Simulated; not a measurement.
# 3-layer puckered SnS (AB) in a perpendicular field, part 2 of 3

Wanted: the out-of-plane response of the 3-layer puckered SnS (AB). A positive field points along +c.

Plane-wave DFT, PBE-D3(BJ), built-in PAW.

So far. Step 2 (Relaxing the slab): The lattice constant a goes from 4.300 to 4.168 Å.

## 3. Atoms held, field 0, start network

A sawtooth potential applies the field, turning back in the middle of the vacuum. With the dipole correction the typed value is the field outside the slab. The induced dipole is small, so the SCF threshold is tight.

The cell differs from the one that the last finished run ended in (c 58.813 → 32.188 Å).

File input.yaml:

```yaml
crystal:
  lattice:
    - [4.1681087846, 0.0, 0.0]
    - [0.0, 4.0374771278, 0.0]
    - [0.0, 0.0, 32.1875578028]
  atoms:
    - { symbol: Sn, position: [0.0265838072, 0.0, 0.2796111484] }
    - { symbol: S, position: [0.4667252274, 0.5, 0.2894278245] }
    - { symbol: S, position: [0.9673877163, 0.0, 0.3598425538] }
    - { symbol: Sn, position: [0.5333044779, 0.5, 0.3697845106] }
    - { symbol: Sn, position: [0.0371692978, 0.5, 0.4548075896] }
    - { symbol: S, position: [0.4688294734, 0.0, 0.4645386195] }
    - { symbol: S, position: [0.9688294734, 0.5, 0.5354613805] }
    - { symbol: Sn, position: [0.5371692978, 0.0, 0.5451924104] }
    - { symbol: Sn, position: [0.0333044779, 0.0, 0.6302154894] }
    - { symbol: S, position: [0.4673877163, 0.5, 0.6401574462] }
    - { symbol: S, position: [0.9667252274, 0.0, 0.7105721755] }
    - { symbol: Sn, position: [0.5265838072, 0.5, 0.7203888516] }
kpoints:
  mp_grid: { grid: [10, 12, 1] }
  band_path:
    path:
      - [0, 0, 0]
      - [0.5, 0, 0]
      - [0.5, 0.5, 0]
      - [0, 0, 0]
      - [0, 0.5, 0]
      - [0.5, 0.5, 0]
    npoints: 16
hamiltonian:
  xc: pbe
  dispersion: d3bj
scf:
  occupations: { method: fermi_dirac, width: 0.02585 }
  convergence: { dr2_threshold: 1.0e-10 }
efield:
  axis: 3
  dipole_correction: true
  ramp_position: 0.97
  ramp_width: 0.06
  amplitude: 0
output:
  dos: { projected: true, e_range: [-6, 5] }
  write_potential: true
  write_density: true
  volumetric_format: npy
  elf: true
```

The run is started by

```sh
dft run input.yaml --threads 4 --pin off --max-ram 8192MiB --backend cpu --events-out ev --progress --plain --runs-dir out
```

Numbers of over 12 decimals in the logs are rounded to 6 here.

The log of the run:

```text
[...]
Crystal: 12 atoms, lattice volume = 541.673 Å³
Basis set: ecut = 420 eV, 10575 PW (Γ)
Bands: 72, of which v1, the nominal top of the filled ones, is band 60 counted from 1 (59 counted from 0)
Symmetry: 2 space group operations
k-points: 42 of 120 (time reversal used)
[...]
SCF iter   1: F=—  HF=-41566.430210 eV  |F-HF|=—  |Δ(HF+E_count)|=         —  Δρ=1.24e-3  dr2=3.28e-2  ethr=1.77e-3  p=0.000 e·Å  D=1.33e-13 V/Å  ΔV_dip=-0.00 eV  dr2_dipole=1.85e-8  V_vac-E_F(+/−)=3.95/3.95 eV  ⟨swp⟩=7.4  Hψ=12548  notcnv=0  defer=18
efield: sawtooth ramp at fractional position 0.9700 (set: `efield.ramp_position`, or a place that a band, a saddle search or an elastic batch's reference lends), width 0.0600; the density the first Hamiltonian is built on has a dipole p = 0.000 e·Å; the dipole correction subtracts the counter field D = 1.33e-13 V/Å, which shifts the + side's vacuum level by -0.00 eV against the − side's; the planar-averaged density in the ramp window peaks in size at 2.0e-6 e/Å³
[...]
SCF iter   2: F=—  HF=-41566.431072 eV  |F-HF|=—  |Δ(HF+E_count)|=   8.63e-4  Δρ=8.95e-4  dr2=5.27e-2  ethr=2.73e-5  p=0.000 e·Å  D=2.66e-5 V/Å  ΔV_dip=-0.00 eV  dr2_dipole=2.16e-7  V_vac-E_F(+/−)=4.10/4.10 eV  ⟨swp⟩=3.7  Hψ=7228  notcnv=0  defer=248
[...]
SCF iter  13: F=-41566.426994 eV  HF=-41566.426994 eV  |F-HF|=7.28e-12  |Δ(HF+E_count)|=  7.28e-11  Δρ=2.50e-8  dr2=6.10e-12  ethr=1.00e-12  p=-0.000 e·Å  D=-4.68e-7 V/Å  ΔV_dip=0.00 eV  dr2_dipole=4.41e-15  V_vac-E_F(+/−)=3.92/3.92 eV  ⟨swp⟩=1.0  Hψ=6003  notcnv=0
SCF 1 converged in 13 iterations: F = -41566.426994 eV  dr2 = 6.10e-12
[...]
NSCF: frozen V_eff on 81 k-points
efield: sawtooth ramp at fractional position 0.9700 (kept from the solve that this one continues, or follows in the run), width 0.0600; the density the first Hamiltonian is built on has a dipole p = -0.000 e·Å; the dipole correction subtracts the counter field D = -4.68e-7 V/Å, which shifts the + side's vacuum level by +0.00 eV against the − side's; the planar-averaged density in the ramp window peaks in size at 3.1e-8 e/Å³
WARN: The output density's exchange-correlation potential varies sharply where the density is thin. Do not read a vacuum level from v_tot or v_xc, or from such a field of the output density. On a cell that repeats whose density bears no net charge and no dipole along the vacuum's axis use v_es (v_loc + v_h of the components); under efield.dipole_correction with no amplitude use v_es + v_field, which holds any externa [...]
SCF converged after 13 iterations
Free energy (F): -41566.426994 eV
[...]
Internal energy: -41566.426994 eV  (E = F + TS)
E sigma→0 (E₀):  -41566.426994 eV
Fermi energy:    2.824031 eV
Dipole field:    D = -0.000000 V/Å  (p = -0.000001 e·Å, saw-weighted, corrected)
Work function:   Φ+ = 3.9245 eV   Φ− = 3.9245 eV
Levels:          The Fermi level and band energies are counted from a zero that moves with the ramp; work functions are not
[...]
--- Band table (eV; the first three rows and the last of 42) ---
  k-point 0: bands = [... 56 lower, 0.4351, 1.8102, 1.9635, 1.9743, 3.3143, 4.3175, 5.4070, 5.4748, ... 8 higher]
  k-point 1: bands = [... 56 lower, 0.7033, 1.7953, 1.9124, 1.9460, 3.3708, 4.3562, 5.4375, 5.5100, ... 8 higher]
  k-point 2: bands = [... 56 lower, 1.1018, 1.6705, 1.8202, 1.8485, 3.5521, 4.4617, 5.0580, 5.2267, ... 8 higher]
  k-point 41: bands = [... 56 lower, 0.5309, 0.5309, 0.6319, 0.6319, 5.1497, 5.1498, 5.3184, 5.3184, ... 8 higher]
```

Elapsed: 85 s, on 4 threads of AMD EPYC 7R43, shared host; peak memory 2.7 GiB.

Reading the cycles: dr2 is the Hartree energy of the density residual (eV), the measure of convergence; HF is the Harris–Foulkes estimate of the energy, which meets the free energy F at convergence.

This step gave:

```yaml
gap_on_the_k_mesh: 1.002 eV
dipole_along_the_normal: -1.24e-6 e·Å
gap_along_the_path: 0.9529 eV
smallest_direct_gap_along_the_path: 1.033 eV
ionisation_energy_upper_face: 4.387 eV
electron_affinity_upper_face: 3.434 eV
gap_the_smaller_of_path_and_mesh: 0.9529 eV
```

Running mean over a fixed 2.5 Å (it still follows the layers) of the planar mean; the ramp of the sawtooth is left out. Table of electron's electrostatic potential energy less the Fermi level by z:

z (Å), electron's electrostatic potential energy less the Fermi level (eV) and a bar from the least value:
```
        4       3.92 ##############################
        5       3.92 ##############################
        6       3.87 ##############################
        7       3.14 ###########################
        8      -0.01 ##############
        9      -3.05 ##
       10      -3.22 #
       11      -3.14 ##
       12      -3.11 ##
       13      -1.27 #########
       14      -2.16 #####
       15      -3.15 #
       16      -3.52 
       17      -3.07 ##
       18      -2.61 ####
       19      -1.15 ##########
       20      -2.91 ##
       21      -3.04 ##
       22      -3.42 
       23      -3.11 ##
       24      -0.81 ###########
       25       2.71 #########################
       26       3.84 ##############################
       27       3.92 ##############################
       28       3.92 ##############################
```

The density of states has structure finer than the step of the table below, so its rows give means over 0.25 eV, whole bins alone (the curve runs from -6 to 2.38 eV). Peaks (eV: height): -3.960: 10.9, -2.910: 12.2, -2.500: 16.8, -2.200: 8.58, -1.370: 10.8, -1.010: 15.8, 1.440: 9.63.

Density of states against energy, zero at the Fermi level of the run, which the smearing sets inside the gap; means over each step:

```tsv
energy (eV)	density of states (states/eV a cell)
-5.75	1.06
-5.50	1.68
-5.25	3.70
-5.00	5.29
-4.75	4.61
-4.50	5.88
-4.25	6.66
-4.00	9.18
-3.75	8.56
-3.50	8.74
-3.25	8.75
-3.00	9.70
-2.75	9.63
-2.50	14.1
-2.25	8.02
-2.00	5.53
-1.75	5.28
-1.50	8.37
-1.25	8.26
-1.00	11.1
-0.75	2.27
-0.50	0.202
-0.25	0
0.00	0
0.25	0
0.50	0.284
0.75	1.12
1.00	5.37
1.25	4.93
1.50	8.74
1.75	6.43
2.00	7.27
2.25	8.02
```

Projected DOS per atom over height of the atomic layer and energy from the Fermi level. Layers: SnS SnS SnS SnS SnS SnS from below.

Ten even steps from '0' (0.00 states/eV) to '9' (1.05 states/eV), each cell a mean:
```
655556
544445
555555
334433
000000
000000
000000
000000
554455
766667
455554
444444
998899
787787
767767
766667
776677
555555
234432
344443
112211
000000
```
Columns: height of the atomic layer (Å) from 9.16 to 23.0 (not evenly spaced); rows upwards: energy from the Fermi level (eV) from -5.96 to 2.32.

The electronic bands at the labelled points (eV, zero at the Fermi level of the run, which the smearing sets inside the gap):

```tsv
point	band 57	band 58	band 59	band 60	band 61	band 62	band 63	band 64
Γ	-2.39	-1.01	-0.86	-0.85	0.49	1.49	2.58	2.65
halfway	-1.22	-1.21	-0.97	-0.76	0.97	1.09	1.53	1.91
X	-0.97	-0.97	-0.72	-0.72	0.99	0.99	1.32	1.32
halfway	-1.97	-1.97	-1.56	-1.56	1.44	1.44	2.19	2.19
S	-2.29	-2.29	-2.19	-2.19	2.33	2.33	2.49	2.49
halfway	-1.72	-1.04	-1.02	-0.89	1.02	1.47	1.59	1.95
Γ	-2.39	-1.01	-0.86	-0.85	0.49	1.49	2.58	2.65
halfway	-1.41	-1.29	-1.13	-1.06	1.04	1.41	1.81	1.81
Y	-1.05	-1.05	-0.58	-0.58	1.04	1.04	1.21	1.21
halfway	-2.00	-2.00	-1.80	-1.80	1.46	1.46	2.17	2.17
S	-2.29	-2.29	-2.19	-2.19	2.33	2.33	2.49	2.49
```

Valence density in the ca plane at fractional y = 0.000, with atoms of Sn and S within 0.2 Å of it. It is the smooth field of the valence electrons, not physical close to the nuclei.

Values in units of 1e0 e/Å³, 6 rows by 16 columns, each cell a mean:
```
0.0 0.0 0.0 0.0 0.0 0.0 0.1 1.8 2.8 0.5 0.8 0.6 0.1 0.1 0.1 0.1
0.0 0.0 0.0 0.0 0.0 0.0 0.0 0.2 0.2 0.1 0.5 0.2 0.1 0.3 0.3 0.2
0.0 0.0 0.0 0.0 0.0 0.0 0.0 0.0 0.1 0.0 0.1 0.1 0.1 0.8 0.9 0.6
0.0 0.0 0.0 0.0 0.0 0.0 0.0 0.1 0.1 0.0 0.1 0.0 0.1 0.8 0.8 0.4
0.0 0.0 0.0 0.0 0.0 0.0 0.1 0.7 1.0 0.2 0.4 0.2 0.1 0.3 0.4 0.1
0.0 0.0 0.0 0.0 0.0 0.0 0.1 4.2 6.8 0.5 0.9 0.6 0.1 0.1 0.1 0.0
```
Columns run along c (16.0 Å, from fractional 0.04 to 0.53 of the cell), rows up along a (4.2 Å). Atoms in or near the plane, at fractional coordinates: Sn at (0.28, 0.03), S at (0.36, 0.97), S at (0.46, 0.47).

ELF in the ca plane at fractional y = 0.000, with atoms of Sn and S within 0.2 Å of it. It is the smooth field of the valence electrons, not physical close to the nuclei.

Ten even steps from '0' (0.00) to '9' (0.88), each cell a mean:
```
00000000000001479986310134893059830000000000
00000000000000247987543324798789720012331001
00000000000000013566543322578987400257876312
00000000000000000122222100146653101699998632
00000000000000000000000000012211003898579842
00000000000000000000000000000000004896039843
00000000000000000001111100001110003797359843
00000000000000001344332211135553101589998632
00000000000000135775432322479998400257876311
00000000000001358985300123799899720013432100
00000000000001479985200024894269830000100000
```
Columns run along c (16.0 Å, from fractional 0.04 to 0.53 of the cell), rows up along a (4.2 Å). Atoms in or near the plane, at fractional coordinates: Sn at (0.28, 0.03), S at (0.36, 0.97), S at (0.46, 0.47).

Electrostatic potential energy in the ca plane at fractional y = 0.000, with atoms of Sn and S within 0.2 Å of it. With pseudopotentials it is smooth inside the atoms' cores, unlike the true potential.

Values in eV, 6 rows by 16 columns, each cell a mean:
```
  7   7   7   7   7   7   5  -7  -8  -3 -28 -11   6   6   6   5
  7   7   7   7   7   7   6   1  -1   4  -4   3   6   2   1   0
  7   7   7   7   7   7   6   6   5   6   5   6   6 -18 -22  -7
  7   7   7   7   7   7   6   4   3   6   6   6   6 -20 -23  -3
  7   7   7   7   7   7   5  -7 -10   3  -1   4   6   0  -1   4
  7   7   7   7   7   7   4  -4  -1  -5 -27 -10   6   5   6   6
```
Columns run along c (16.0 Å, from fractional 0.04 to 0.53 of the cell; values clipped at the 3rd and 97th percentile), rows up along a (4.2 Å). Atoms in or near the plane, at fractional coordinates: Sn at (0.28, 0.03), S at (0.36, 0.97), S at (0.46, 0.47).

The gap is 0.95 eV, with the valence edge 4.39 eV and the conduction edge 3.43 eV under the upper vacuum level.

## 4. Atoms held, field 0.05 V/Å

Edit input.yaml of step 3 so:

```diff
@@ -40,5 +40,4 @@
   ramp_width: 0.06
-  amplitude: 0
+  amplitude: 0.05
 output:
-  dos: { projected: true, e_range: [-6, 5] }
   write_potential: true
@@ -46,2 +45 @@
   volumetric_format: npy
-  elf: true
```

The log of the run:

```text
[...]
Crystal: 12 atoms, lattice volume = 541.673 Å³
Basis set: ecut = 420 eV, 10575 PW (Γ)
Bands: 72, of which v1, the nominal top of the filled ones, is band 60 counted from 1 (59 counted from 0)
Symmetry: 2 space group operations
k-points: 42 of 120 (time reversal used)
[...]
k-point 0: bands = [... 56 lower, 0.4376, 1.8098, 1.9485, 1.9893, 3.3136, 4.3169, 5.4061, 5.4723, ... 8 higher]
  k-point 1: bands = [... 56 lower, 0.7045, 1.7951, 1.9028, 1.9554, 3.3701, 4.3556, 5.4358, 5.5085, ... 8 higher]
  k-point 2: bands = [... 56 lower, 1.1032, 1.6698, 1.8119, 1.8572, 3.5514, 4.4612, 5.0559, 5.2257, ... 8 higher]
  k-point 41: bands = [... 56 lower, 0.5293, 0.5323, 0.6244, 0.6424, 5.1450, 5.1542, 5.3054, 5.3307, ... 8 higher]
[key lines of the parts left out:]
SCF converged after 17 iterations
Free energy (F): -41566.428850 eV
Fermi energy:    2.823956 eV
Dipole field:    D = 0.024808 V/Å  (p = 0.074261 e·Å, saw-weighted, corrected)
```

The job ended after 89 s (4 threads; peak memory 2.2 GiB; 5.9 min of CPU time).

The dipole is 0.0743 e·Å, and the gap 0.951 eV.

## 5. Atoms held, field -0.05 V/Å

Edit input.yaml of step 4 so:

```diff
@@ -40,3 +40,3 @@
   ramp_width: 0.06
-  amplitude: 0.05
+  amplitude: -0.05
 output:
```

The log of the run:

```text
[...]
Crystal: 12 atoms, lattice volume = 541.673 Å³
Basis set: ecut = 420 eV, 10575 PW (Γ)
Bands: 72, of which v1, the nominal top of the filled ones, is band 60 counted from 1 (59 counted from 0)
Symmetry: 2 space group operations
k-points: 42 of 120 (time reversal used)
[...]
k-point 0: bands = [... 56 lower, 0.4376, 1.8098, 1.9485, 1.9893, 3.3136, 4.3169, 5.4061, 5.4723, ... 8 higher]
  k-point 1: bands = [... 56 lower, 0.7045, 1.7951, 1.9028, 1.9554, 3.3701, 4.3556, 5.4358, 5.5085, ... 8 higher]
  k-point 2: bands = [... 56 lower, 1.1032, 1.6698, 1.8119, 1.8572, 3.5514, 4.4612, 5.0559, 5.2257, ... 8 higher]
  k-point 41: bands = [... 56 lower, 0.5293, 0.5324, 0.6244, 0.6425, 5.1450, 5.1542, 5.3054, 5.3307, ... 8 higher]
[key lines of the parts left out:]
SCF converged after 17 iterations
Free energy (F): -41566.428851 eV
Fermi energy:    2.823957 eV
Dipole field:    D = -0.024808 V/Å  (p = -0.074262 e·Å, saw-weighted, corrected)
```

Wall time 89 s (4 threads); peak memory 2.2 GiB.

The dipole is -0.0743 e·Å, and the gap 0.951 eV.

## 6. Atoms held, field 0.1 V/Å

Edit input.yaml of step 5 so:

```diff
@@ -40,3 +40,3 @@
   ramp_width: 0.06
-  amplitude: -0.05
+  amplitude: 0.1
 output:
```

The log of the run:

```text
[...]
Crystal: 12 atoms, lattice volume = 541.673 Å³
Basis set: ecut = 420 eV, 10575 PW (Γ)
Bands: 72, of which v1, the nominal top of the filled ones, is band 60 counted from 1 (59 counted from 0)
Symmetry: 2 space group operations
k-points: 42 of 120 (time reversal used)
[...]
k-point 0: bands = [... 56 lower, 0.4447, 1.8088, 1.9293, 2.0085, 3.3112, 4.3151, 5.4034, 5.4647, ... 8 higher]
  k-point 1: bands = [... 56 lower, 0.7081, 1.7946, 1.8851, 1.9727, 3.3678, 4.3539, 5.4303, 5.5044, ... 8 higher]
  k-point 2: bands = [... 56 lower, 1.1073, 1.6676, 1.7972, 1.8731, 3.5492, 4.4599, 5.0497, 5.2229, ... 8 higher]
  k-point 41: bands = [... 56 lower, 0.5274, 0.5336, 0.6212, 0.6550, 5.1400, 5.1583, 5.2918, 5.3420, ... 8 higher]
[key lines of the parts left out:]
SCF converged after 16 iterations
Free energy (F): -41566.434419 eV
Fermi energy:    2.823737 eV
Dipole field:    D = 0.049612 V/Å  (p = 0.148511 e·Å, saw-weighted, corrected)
```

The job ended after 89 s (4 threads; peak memory 2.2 GiB; 5.9 min of CPU time).

The dipole is 0.149 e·Å, and the gap 0.946 eV.

## 7. Atoms held, field -0.1 V/Å

Edit input.yaml of step 6 so:

```diff
@@ -40,3 +40,3 @@
   ramp_width: 0.06
-  amplitude: 0.1
+  amplitude: -0.1
 output:
```

The log of the run:

```text
[...]
Crystal: 12 atoms, lattice volume = 541.673 Å³
Basis set: ecut = 420 eV, 10575 PW (Γ)
Bands: 72, of which v1, the nominal top of the filled ones, is band 60 counted from 1 (59 counted from 0)
Symmetry: 2 space group operations
k-points: 42 of 120 (time reversal used)
[...]
k-point 0: bands = [... 56 lower, 0.4447, 1.8088, 1.9293, 2.0085, 3.3112, 4.3151, 5.4034, 5.4647, ... 8 higher]
  k-point 1: bands = [... 56 lower, 0.7081, 1.7946, 1.8851, 1.9727, 3.3678, 4.3539, 5.4303, 5.5044, ... 8 higher]
  k-point 2: bands = [... 56 lower, 1.1073, 1.6676, 1.7972, 1.8731, 3.5492, 4.4599, 5.0497, 5.2229, ... 8 higher]
  k-point 41: bands = [... 56 lower, 0.5274, 0.5336, 0.6212, 0.6550, 5.1400, 5.1583, 5.2918, 5.3420, ... 8 higher]
[key lines of the parts left out:]
SCF converged after 16 iterations
Free energy (F): -41566.434420 eV
Fermi energy:    2.823737 eV
Dipole field:    D = -0.049612 V/Å  (p = -0.148513 e·Å, saw-weighted, corrected)
```

The job ended after 89 s (4 threads; peak memory 2.2 GiB).

The dipole is -0.149 e·Å, and the gap 0.946 eV.

## 8. Single point, field 0.2 V/Å

Edit input.yaml of step 7 so:

```diff
@@ -40,3 +40,3 @@
   ramp_width: 0.06
-  amplitude: -0.1
+  amplitude: 0.2
 output:
```

The log of the run:

```text
[...]
Crystal: 12 atoms, lattice volume = 541.673 Å³
Basis set: ecut = 420 eV, 10575 PW (Γ)
Bands: 72, of which v1, the nominal top of the filled ones, is band 60 counted from 1 (59 counted from 0)
Symmetry: 2 space group operations
k-points: 42 of 120 (time reversal used)
[...]
k-point 0: bands = [... 56 lower, 0.4678, 1.8039, 1.8914, 2.0470, 3.3019, 4.3073, 5.3863, 5.4360, ... 8 higher]
  k-point 1: bands = [... 56 lower, 0.7213, 1.7919, 1.8459, 2.0104, 3.3586, 4.3464, 5.4012, 5.4894, ... 8 higher]
  k-point 2: bands = [... 56 lower, 1.1225, 1.6582, 1.7676, 1.9083, 3.5402, 4.4541, 5.0268, 5.2143, ... 8 higher]
  k-point 41: bands = [... 56 lower, 0.5232, 0.5354, 0.6295, 0.6835, 5.1290, 5.1656, 5.2632, 5.3608, ... 8 higher]
[key lines of the parts left out:]
SCF converged after 17 iterations
Free energy (F): -41566.456697 eV
Fermi energy:    2.822902 eV
Dipole field:    D = 0.099234 V/Å  (p = 0.297055 e·Å, saw-weighted, corrected)
```

Elapsed: 89 s, on 4 threads; peak memory 2.2 GiB; 5.9 min of CPU time.

The dipole is 0.297 e·Å, and the gap 0.926 eV.

## 9. Single point, field -0.2 V/Å

Edit input.yaml of step 8 so:

```diff
@@ -40,3 +40,3 @@
   ramp_width: 0.06
-  amplitude: 0.2
+  amplitude: -0.2
 output:
```

The log of the run:

```text
[...]
Crystal: 12 atoms, lattice volume = 541.673 Å³
Basis set: ecut = 420 eV, 10575 PW (Γ)
Bands: 72, of which v1, the nominal top of the filled ones, is band 60 counted from 1 (59 counted from 0)
Symmetry: 2 space group operations
k-points: 42 of 120 (time reversal used)
[...]
k-point 0: bands = [... 56 lower, 0.4678, 1.8039, 1.8914, 2.0470, 3.3018, 4.3073, 5.3863, 5.4360, ... 8 higher]
  k-point 1: bands = [... 56 lower, 0.7213, 1.7919, 1.8459, 2.0104, 3.3586, 4.3464, 5.4012, 5.4894, ... 8 higher]
  k-point 2: bands = [... 56 lower, 1.1225, 1.6582, 1.7676, 1.9083, 3.5402, 4.4541, 5.0268, 5.2143, ... 8 higher]
  k-point 41: bands = [... 56 lower, 0.5231, 0.5354, 0.6295, 0.6835, 5.1290, 5.1656, 5.2632, 5.3608, ... 8 higher]
[key lines of the parts left out:]
SCF converged after 17 iterations
Free energy (F): -41566.456698 eV
Fermi energy:    2.822900 eV
Dipole field:    D = -0.099235 V/Å  (p = -0.297057 e·Å, saw-weighted, corrected)
```

It took 89 s on 4 threads; peak memory 2.2 GiB.

The dipole is -0.297 e·Å, and the gap 0.926 eV.

## 10. Atoms held, field 0.3 V/Å

Edit input.yaml of step 9 so:

```diff
@@ -38,5 +38,5 @@
   dipole_correction: true
-  ramp_position: 0.97
-  ramp_width: 0.06
-  amplitude: -0.2
+  ramp_position: 0.9695
+  ramp_width: 0.061
+  amplitude: 0.3
 output:
```

The log of the run:

```text
[...]
Crystal: 12 atoms, lattice volume = 541.673 Å³
Basis set: ecut = 420 eV, 10575 PW (Γ)
Bands: 72, of which v1, the nominal top of the filled ones, is band 60 counted from 1 (59 counted from 0)
Symmetry: 2 space group operations
k-points: 42 of 120 (time reversal used)
[...]
k-point 0: bands = [... 56 lower, 0.4967, 1.7926, 1.8576, 2.0849, 3.2860, 4.2922, 5.2887, 5.4052, ... 8 higher]
  k-point 1: bands = [... 56 lower, 0.7408, 1.7831, 1.8097, 2.0482, 3.3430, 4.3320, 5.3067, 5.4702, ... 8 higher]
  k-point 2: bands = [... 56 lower, 1.1443, 1.6404, 1.7432, 1.9442, 3.5251, 4.4429, 4.9926, 5.2028, ... 8 higher]
  k-point 41: bands = [... 56 lower, 0.5181, 0.5363, 0.6530, 0.7140, 5.1167, 5.1715, 5.2329, 5.3704, ... 8 higher]
[key lines of the parts left out:]
SCF converged after 16 iterations
Free energy (F): -41566.493833 eV
Fermi energy:    2.821646 eV
Dipole field:    D = 0.148887 V/Å  (p = 0.445690 e·Å, saw-weighted, corrected)
```

Run time: 90 s. Hardware: 4 threads; peak memory 2.2 GiB; 5.9 min of CPU time.

The dipole is 0.446 e·Å, and the gap 0.894 eV.

[end of part 2 of 3]

[Logs are printed without paths, hosts, clocks, repeated set-up lines and the standing remarks that a program may print on its own settings, such as how far it seeks lower states.]

[Hosts, paths, dates, database ids (printed as entryN), source tags and the programs' standing remarks are cut or masked in the printed files.]

[Maps of the electrostatic potential energy from the program leave out the sawtooth potential of an applied field or a dipole correction, so their vacuum need not be flat; planar profiles and work functions include it.]

[The density of states shown here was stored with 400 of the rows of the run's finer table, so its peaks can read low, often by over a quarter, or be missed, and its means over a window can be off by a tenth or more.]
